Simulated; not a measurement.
# I(V) of Al(100) / 1 layer LiF / Al(100), part 2 of 2

How does Al(100) / 1 layer LiF / Al(100) conduct as the bias rises, and where does the voltage fall?

unnamed code; plane-wave DFT, PBE+D3(BJ), PAW files; relaxation of a short slab with its lowest layers held (the session's first sound run).

So far. Step 2 (Relaxing the junction's middle): The largest force component on a free atom ends at 0.024 eV/Å, under the tolerance of 0.03, after 3 steps.

**3. Current against voltage**

Bulk layers are now laid under and over the relaxed middle, so that the leads repeat exactly. The density is solved on a 7×7 mesh with one point along the slab's normal, since vacuum closes the cell; the transmission takes a finer 18×18 mesh, because tunnelling weighs small parts of the zone. The current is taken at 300 K, and the energy step of 0.036 eV resolves that Fermi function; the density is filled with the wider smearing of 0.1 eV, which the coarser mesh needs. The outer part of each lead acts as a reservoir.

This step: plane-wave DFT, PBE, PAW files; density and current solved under bias between two reservoirs (Landauer), middle relaxed in a short slab, bulk layers laid on.

System of this step: Al(100) / 1 layer LiF / Al(100). The cell holds 27 atoms: 25 Al, 1 F and 1 Li. Its edges and angles: a = 2.862 Å, b = 2.862 Å, c = 66.225 Å, α = 90.0°, β = 90.0°, γ = 90.0°. It derives from LiF and Al. Regions: left lead, 13 atoms (13 Al); barrier, 2 atoms (1 F and 1 Li); right lead, 12 atoms (12 Al). Vacuum lies along c.

File input.yaml:

```yaml
crystal:
  lattice:
    - [2.862347037, 0.0, 0.0]
    - [0.0, 2.862347037, 0.0]
    - [0.0, 0.0, 66.2246857512]
  atoms:
    - { symbol: Al, position: [0.0, 0.0, 0.1057007658] }
    - { symbol: Al, position: [0.5, 0.5, 0.1362631607] }
    - { symbol: Al, position: [0.0, 0.0, 0.1668255557] }
    - { symbol: Al, position: [0.5, 0.5, 0.1973879506] }
    - { symbol: Al, position: [0.0, 0.0, 0.2279503455] }
    - { symbol: Al, position: [0.5, 0.5, 0.2585127405] }
    - { symbol: Al, position: [0.0, 0.0, 0.2890751354] }
    - { symbol: Al, position: [0.5, 0.5, 0.3196375303] }
    - { symbol: Al, position: [0.0, 0.0, 0.3501999253] }
    - { symbol: Al, position: [0.5, 0.5, 0.3807623202] }
    - { symbol: Al, position: [0.0, 0.0, 0.4113247151] }
    - { symbol: Al, position: [0.5, 0.5, 0.4429781883] }
    - { symbol: Al, position: [0.0, 0.0, 0.4741196421] }
    - { symbol: F, position: [0.0, 0.0, 0.5158124222] }
    - { symbol: Li, position: [0.5, 0.5, 0.5158033681] }
    - { symbol: Al, position: [0.0, 0.0, 0.5573576594] }
    - { symbol: Al, position: [0.5, 0.5, 0.5886752849] }
    - { symbol: Al, position: [0.0, 0.0, 0.6192376798] }
    - { symbol: Al, position: [0.5, 0.5, 0.6498000747] }
    - { symbol: Al, position: [0.0, 0.0, 0.6803624697] }
    - { symbol: Al, position: [0.5, 0.5, 0.7109248646] }
    - { symbol: Al, position: [0.0, 0.0, 0.7414872595] }
    - { symbol: Al, position: [0.5, 0.5, 0.7720496545] }
    - { symbol: Al, position: [0.0, 0.0, 0.8026120494] }
    - { symbol: Al, position: [0.5, 0.5, 0.8331744443] }
    - { symbol: Al, position: [0.0, 0.0, 0.8637368393] }
    - { symbol: Al, position: [0.5, 0.5, 0.8942992342] }
kpoints:
  mp_grid: { grid: [7, 7, 1] }
hamiltonian:
  xc: pbe
scf:
  occupations: { method: fermi_dirac, width: 0.1 }
  max_iter: 80
output:
  current_voltage:
    leads: [[4, 6], [21, 23]]
    bias: [0.25, 0.5, 1.0]
    kmesh: [18, 18]
    de: 0.036
    electrode_ends: [12, 15]
  write_potential: true
  write_density: true
  volumetric_format: npy
  elf: true
```

Command:

```sh
dft run input.yaml --threads 8 --pin off --max-ram 14336MiB --backend cpu --events-out ev --progress --plain --runs-dir out
```

Numbers of over 12 decimals in the logs are rounded to 6 here.

Output:

```text
[...]
Crystal: 27 atoms, lattice volume = 542.581 Å³
Basis set: ecut = 420 eV, 10633 PW (Γ)
Bands: 70, of which v1, the nominal top of the filled ones, is band 43 counted from 1 (42 counted from 0)
Symmetry: 8 space group operations
[...]
k-points: 10 of 49
[...]
SCF iter   1: F=—  HF=-14452.066492 eV  |F-HF|=—  |Δ(HF+E_count)|=         —  Δρ=3.02e-3  dr2=5.35e0  ethr=1.77e-3  ⟨swp⟩=11.3  Hψ=4512  notcnv=0  defer=23
[...]
SCF iter   7: F=-14451.982018 eV  HF=-14451.982018 eV  |F-HF|=4.74e-8  |Δ(HF+E_count)|=   5.71e-8  Δρ=3.58e-6  dr2=7.37e-8  ethr=1.18e-10  ⟨swp⟩=24.2  Hψ=4330  notcnv=0
SCF 1 converged in 7 iterations: F = -14451.982018 eV  dr2 = 7.37e-8
[...]
bias +0 V, iteration  1: dr2 6.02e-2 eV, mean Fermi level 5.4023 eV
bias +0 V, iteration  2: dr2 4.25e-4 eV, mean Fermi level 5.3976 eV
bias +0 V, iteration  3: dr2 7.14e-5 eV, mean Fermi level 5.3972 eV
bias +0 V, iteration  4: dr2 3.02e-6 eV, mean Fermi level 5.3970 eV
bias +0 V, iteration  5: dr2 2.35e-7 eV, mean Fermi level 5.3968 eV
bias +0 V, iteration  6: dr2 7.04e-9 eV, mean Fermi level 5.3968 eV
bias +0.25 V, iteration  1: dr2 2.33e1 eV, mean Fermi level 5.3883 eV
bias +0.25 V, iteration  2: dr2 1.37e0 eV, mean Fermi level 5.3916 eV
bias +0.25 V, iteration  3: dr2 1.77e-3 eV, mean Fermi level 5.3926 eV
bias +0.25 V, iteration  4: dr2 1.01e-4 eV, mean Fermi level 5.3922 eV
bias +0.25 V, iteration  5: dr2 3.64e-5 eV, mean Fermi level 5.3923 eV
bias +0.25 V, iteration  6: dr2 3.13e-6 eV, mean Fermi level 5.3923 eV
bias +0.25 V, iteration  7: dr2 9.36e-8 eV, mean Fermi level 5.3923 eV
bias +0.5 V, iteration  1: dr2 2.12e-3 eV, mean Fermi level 5.3870 eV
bias +0.5 V, iteration  2: dr2 1.13e-4 eV, mean Fermi level 5.3869 eV
bias +0.5 V, iteration  3: dr2 1.85e-6 eV, mean Fermi level 5.3870 eV
bias +0.5 V, iteration  4: dr2 1.66e-7 eV, mean Fermi level 5.3871 eV
bias +0.5 V, iteration  5: dr2 4.72e-8 eV, mean Fermi level 5.3871 eV
bias +1 V, iteration  1: dr2 1.05e-1 eV, mean Fermi level 5.3808 eV
bias +1 V, iteration  2: dr2 1.07e-2 eV, mean Fermi level 5.3811 eV
bias +1 V, iteration  3: dr2 1.17e-4 eV, mean Fermi level 5.3813 eV
bias +1 V, iteration  4: dr2 1.52e-5 eV, mean Fermi level 5.3813 eV
bias +1 V, iteration  5: dr2 1.49e-6 eV, mean Fermi level 5.3813 eV
bias +1 V, iteration  6: dr2 1.70e-7 eV, mean Fermi level 5.3813 eV
bias +1 V, iteration  7: dr2 1.41e-8 eV, mean Fermi level 5.3813 eV
transmission: 206 of 1980 steps passed
transmission: 396 of 1980 steps passed
[...]
transmission: 1980 of 1980 steps passed
WARN: The output density's exchange-correlation potential varies sharply where the density is thin. Do not read a vacuum level from v_tot or v_xc, or from such a field of the output density. On a cell that repeats whose density bears no net charge and no dipole along the vacuum's axis use v_es (v_loc + v_h of the components); under efield.dipole_correction with no amplitude use v_es + v_field, which holds any externa [...]
SCF converged after 7 iterations
Free energy (F): -14451.982018 eV
[...]
Internal energy: -14451.674456 eV  (E = F + TS)
E sigma→0 (E₀):  -14451.828237 eV
Entropy (-TS):   -0.307562 eV (-11.391 meV/atom)
Fermi energy:    5.407720 eV
[...]
--- Band table (eV; the first three rows and the last of 10) ---
  k-point 0: bands = [... 39 lower, 8.7110, 9.3324, 9.5430, 10.1898, 10.4725, 10.6564, 10.6714, 10.8366, ... 23 higher]
  k-point 1: bands = [... 39 lower, 7.2099, 7.3019, 7.3827, 7.6503, 7.7378, 7.8192, 7.9209, 8.1514, ... 23 higher]
  k-point 2: bands = [... 39 lower, 4.3757, 4.4723, 4.6354, 4.9545, 5.2141, 5.5423, 5.8970, 6.1269, ... 23 higher]
  k-point 9: bands = [... 39 lower, 4.6110, 4.8064, 4.8357, 4.9064, 5.2527, 5.2579, 5.3026, 5.4512, ... 23 higher]
--- Current–voltage curve ---
  leads      : [4, 6] from 7.00 to 27.24 and [21, 23] from 38.98 to 59.22 Å, reservoirs outside 19.88 and 46.34
  electrodes : end at 31.40 and 36.91 Å
  density    : 119 bands, filled at a thermal energy of 1.000e-1 eV; current at 300 K
  bias (V)   current (A)   every other point   every other energy   edges, levels   drop (V)   electrons moved   misfit (meV)   iterations
        +0      0.0000e0            0.0000e0             0.0000e0        0.0000e0     +0.000            0.00e0           23.8   6
     +0.25     8.0876e-7           8.0376e-7            8.0850e-7      3.4918e-11     +0.230           3.28e-3           23.0   7
      +0.5     1.5770e-6           1.5351e-6            1.5772e-6      5.6643e-10     +0.464           6.49e-3           28.4   5
        +1     3.1356e-6           3.1899e-6            3.1360e-6       2.1789e-8     +0.954           1.37e-2           28.1   7
  At 0 V the conductance is 3.6168e-6 S, 4.4145e13 S/m².
```

The job ended after 6.6 min (8 threads of Arm Neoverse N1, shared host; peak memory 2.8 GiB; 40 min of CPU time).

The column dr2 measures how far the density is from self-consistency, as an energy; F and HF (Harris–Foulkes) agree once it is small.

This run has no spin polarisation although its electron count is odd.

Numbers from this step:

- free energy: -14451.9820 eV
- energy at zero smearing: -14451.8282 eV
- Fermi energy: 5.408 eV
- conductance at 0 V: 4.41e13 S/m²
- conductance at 0 V per cell: 0.04668 G₀
- current at 0.25 V: 8.09e-7 A
- voltage drop at 0.25 V: 0.2303 V
- current at 0.5 V: 1.58e-6 A
- voltage drop at 0.5 V: 0.4635 V
- current at 1 V: 3.14e-6 A
- voltage drop at 1 V: 0.9541 V
- cell area: 8.193 Å²
- I/V at the lowest positive bias, per cell: 0.04175 G₀

Cell area 8.193 Å². Table of current through one cell, I by bias:

| bias (V) | current through one cell, I (μA) |
| --- | --- |
| 0.000 | 0 |
| 0.250 | 0.809 |
| 0.500 | 1.58 |
| 1.000 | 3.14 |

Curves for up to five of the biases; the window between the two Fermi levels is ±V/2. Table of transmission per spin, zone mean by energy, zero at the mean Fermi level; read off at these points:

| energy (eV) | 0 V | 0.25 V | 0.5 V | 1 V |
| --- | --- | --- | --- | --- |
| -0.792 | - | - | - | 0.0358 |
| -0.720 | - | - | - | 0.0245 |
| -0.648 | - | - | - | 0.0268 |
| -0.540 | - | - | 0.0340 | 0.0445 |
| -0.468 | - | - | 0.0313 | 0.0306 |
| -0.396 | - | 0.0331 | 0.0373 | 0.0445 |
| -0.324 | - | 0.0347 | 0.0565 | 0.0322 |
| -0.252 | 0.0421 | 0.0415 | 0.0354 | 0.0319 |
| -0.180 | 0.0570 | 0.0365 | 0.0449 | 0.0356 |
| -0.144 | 0.0387 | 0.0364 | 0.0401 | 0.0492 |
| -0.072 | 0.0621 | 0.0563 | 0.0461 | 0.0312 |
| 0.000 | 0.0457 | 0.0362 | 0.0342 | 0.0319 |
| 0.072 | 0.0396 | 0.0364 | 0.0504 | 0.0426 |
| 0.144 | 0.0440 | 0.0428 | 0.0367 | 0.0432 |
| 0.252 | 0.0576 | 0.0413 | 0.0423 | 0.0365 |
| 0.324 | - | 0.0399 | 0.0607 | 0.0468 |
| 0.396 | - | 0.0486 | 0.0541 | 0.0364 |
| 0.468 | - | - | 0.0476 | 0.0396 |
| 0.540 | - | - | 0.0449 | 0.0395 |
| 0.648 | - | - | - | 0.0425 |
| 0.720 | - | - | - | 0.0628 |
| 0.792 | - | - | - | 0.0406 |

Table of open channels of the leads at 0 V, zone mean by energy, zero at the Fermi level:

| energy (eV) | channels left | channels right |
| --- | --- | --- |
| -0.288 | 1.53 | 1.53 |
| -0.252 | 1.53 | 1.53 |
| -0.216 | 1.56 | 1.56 |
| -0.180 | 1.55 | 1.55 |
| -0.144 | 1.58 | 1.58 |
| -0.108 | 1.58 | 1.58 |
| -0.072 | 1.56 | 1.56 |
| -0.036 | 1.68 | 1.68 |
| 0.000 | 1.71 | 1.71 |
| 0.036 | 1.73 | 1.73 |
| 0.072 | 1.69 | 1.69 |
| 0.108 | 1.71 | 1.71 |
| 0.144 | 1.69 | 1.71 |
| 0.180 | 1.68 | 1.68 |
| 0.216 | 1.70 | 1.75 |
| 0.252 | 1.77 | 1.77 |
| 0.288 | 1.80 | 1.80 |

Table of Hartree potential energy less that at 0 V, planar mean by z:

| z (Å) | 0.25 V (eV) | 0.5 V (eV) | 1 V (eV) |
| --- | --- | --- | --- |
| 0.0 | -0.00591 | -0.0147 | -0.0323 |
| 2.5 | 0.0521 | 0.104 | 0.209 |
| 5.0 | 0.107 | 0.216 | 0.436 |
| 7.5 | 0.120 | 0.239 | 0.482 |
| 10.0 | 0.119 | 0.239 | 0.482 |
| 12.5 | 0.118 | 0.236 | 0.478 |
| 15.0 | 0.116 | 0.233 | 0.473 |
| 17.5 | 0.115 | 0.230 | 0.469 |
| 20.0 | 0.113 | 0.229 | 0.467 |
| 22.5 | 0.113 | 0.229 | 0.468 |
| 25.0 | 0.113 | 0.229 | 0.467 |
| 27.5 | 0.111 | 0.224 | 0.459 |
| 30.0 | 0.114 | 0.228 | 0.467 |
| 32.5 | 0.0984 | 0.198 | 0.410 |
| 35.0 | -0.0449 | -0.0857 | -0.185 |
| 37.5 | -0.120 | -0.240 | -0.487 |
| 40.0 | -0.114 | -0.228 | -0.478 |
| 42.5 | -0.116 | -0.233 | -0.488 |
| 45.0 | -0.117 | -0.234 | -0.488 |
| 47.5 | -0.118 | -0.238 | -0.486 |
| 50.0 | -0.125 | -0.250 | -0.500 |
| 52.5 | -0.129 | -0.258 | -0.513 |
| 55.0 | -0.130 | -0.261 | -0.518 |
| 57.5 | -0.130 | -0.260 | -0.514 |
| 60.0 | -0.130 | -0.261 | -0.516 |
| 62.5 | -0.0909 | -0.188 | -0.384 |
| 65.0 | -0.0342 | -0.0727 | -0.150 |

Electrostatic potential energy in the ca plane at fractional y = 0.000, with atoms of Al and F within 0.2 Å of it. With pseudopotentials it is smooth inside the atoms' cores, unlike the true potential.

Values in eV, 5 rows by 16 columns, each cell a mean:
```
  7   0  -8  -4   7   3  -8  -7   6 -12   5  -5  -8   2   7  -3
  6   5  -4   3   6   6  -2   2   8   7   8   3  -3   5   6   4
  5   6   4   6   5   6   4   6   8   7   8   6   4   6   5   6
  6   3  -9   1   6   5  -7  -2   8   1   8   0  -8   4   6   1
  7  -1  -5  -5   7   3  -6  -7   5 -14   3  -6  -5   1   7  -4
```
Columns run along c (16.0 Å, from fractional 0.37 to 0.62 of the cell; values clipped at the 3rd and 97th percentile), rows up along a (2.9 Å). Atoms in or near the plane, at fractional coordinates: Al at (0.41, 0.00), Al at (0.47, 0.00), F at (0.52, 0.00), Al at (0.56, 0.00).

ELF in the ca plane at fractional y = 0.000, with atoms of Al and F within 0.2 Å of it. It is the smooth field of the valence electrons, not physical close to the nuclei.

Ten even steps from '0' (0.04) to '9' (0.79), each cell a mean:
```
63010554223541114623898972272111553234630005
76324765445665358721699951277435655445763247
77777766666678899720245410289987766666777777
77777767777777999620000000379997777777777777
77777766777778999620012100379997777776777777
77656765556677689720478730289767765556776567
64102664334552016622799971274113654335641026
52120453223530432623986982261430443224521204
```
Columns run along c (16.0 Å, from fractional 0.40 to 0.64 of the cell), rows up along a (2.9 Å). Atoms in or near the plane, at fractional coordinates: Al at (0.41, 0.00), Al at (0.47, 0.00), F at (0.52, 0.00), Al at (0.56, 0.00), Al at (0.62, 0.00).

Valence density in the ca plane at fractional y = 0.000, with atoms of Al and F within 0.2 Å of it. It is the smooth field of the valence electrons, not physical close to the nuclei.

Values in units of 1e0 e/Å³, 5 rows by 16 columns, each cell a mean:
```
0.2 0.1 0.2 0.1 0.2 0.1 0.1 1.7 3.7 0.1 0.1 0.2 0.1 0.2 0.1 0.1
0.2 0.2 0.2 0.2 0.2 0.2 0.1 0.2 0.3 0.1 0.2 0.2 0.2 0.2 0.2 0.2
0.2 0.2 0.2 0.2 0.2 0.2 0.1 0.1 0.1 0.1 0.2 0.2 0.2 0.2 0.2 0.2
0.2 0.2 0.2 0.2 0.2 0.2 0.1 0.4 0.7 0.1 0.2 0.2 0.2 0.2 0.2 0.2
0.2 0.1 0.2 0.1 0.2 0.1 0.1 2.6 5.7 0.2 0.1 0.1 0.1 0.1 0.1 0.1
```
Columns run along c (16.0 Å, from fractional 0.40 to 0.64 of the cell), rows up along a (2.9 Å). Atoms in or near the plane, at fractional coordinates: Al at (0.41, 0.00), Al at (0.47, 0.00), F at (0.52, 0.00), Al at (0.56, 0.00), Al at (0.62, 0.00).

The biased cycles converged, and the potential of a lead differs from one period to the next by at most 28 meV, within some hundredths of an eV as wanted.

By hand: at 1 V the transmission averages 0.0405 per spin between −V/2 and V/2, so I ≈ G0 T V = 7.748×10⁻⁵ S × 0.0405 × 1 V = 3.1e-6 A, against 3.1e-6 A from the program's sum.

**4. Differences of the sweep**

This step: plane-wave DFT, PBE, PAW files; density and current solved under bias between two reservoirs (Landauer), differences of the sweep.

dI/dV by differences against bias:

| bias (V) | dI/dV by differences (G0 a cell) |
| --- | --- |
| 0.125 | 0.0418 |
| 0.375 | 0.0397 |
| 0.750 | 0.0402 |

**5. Results**

| Quantity | Value |
| --- | --- |
| conductance at 0 V | 4.4e13 S/m² |
| current density at 0.25 V | 9.87e12 A/m² |
| current density at 0.5 V | 1.92e13 A/m² |
| current density at 1 V | 3.83e13 A/m² |
| voltage drop at 1 V | 0.954 V |

The junction passes 3.8e13 A/m² at 1 V and has a conductance of 4.4e13 S/m² at 0 V. With 0.047 G0 per surface cell the junction is in the tunnelling regime. 95.4 % of the bias falls between the cuts in the two leads at 1 V, the rest at the reservoirs. I/V changes by a factor of 0.97 from 0.25 to 1 V: the curve is close to ohmic. On every other k-point the current differs by up to 2.7 % (at 0.5 V), a sign, though no proof, that the mesh serves. A semilocal functional makes the barrier's gap too small, which is expected to leave the current too high. The LiF is strained by 0.55 % in plane.

[Logs are printed without paths, hosts, clocks, repeated set-up lines and the standing remarks that a program may print on its own settings, such as how far it seeks lower states.]

[Hosts, paths, dates, database ids (printed as entryN), source tags and the programs' standing remarks are cut or masked in the printed files.]
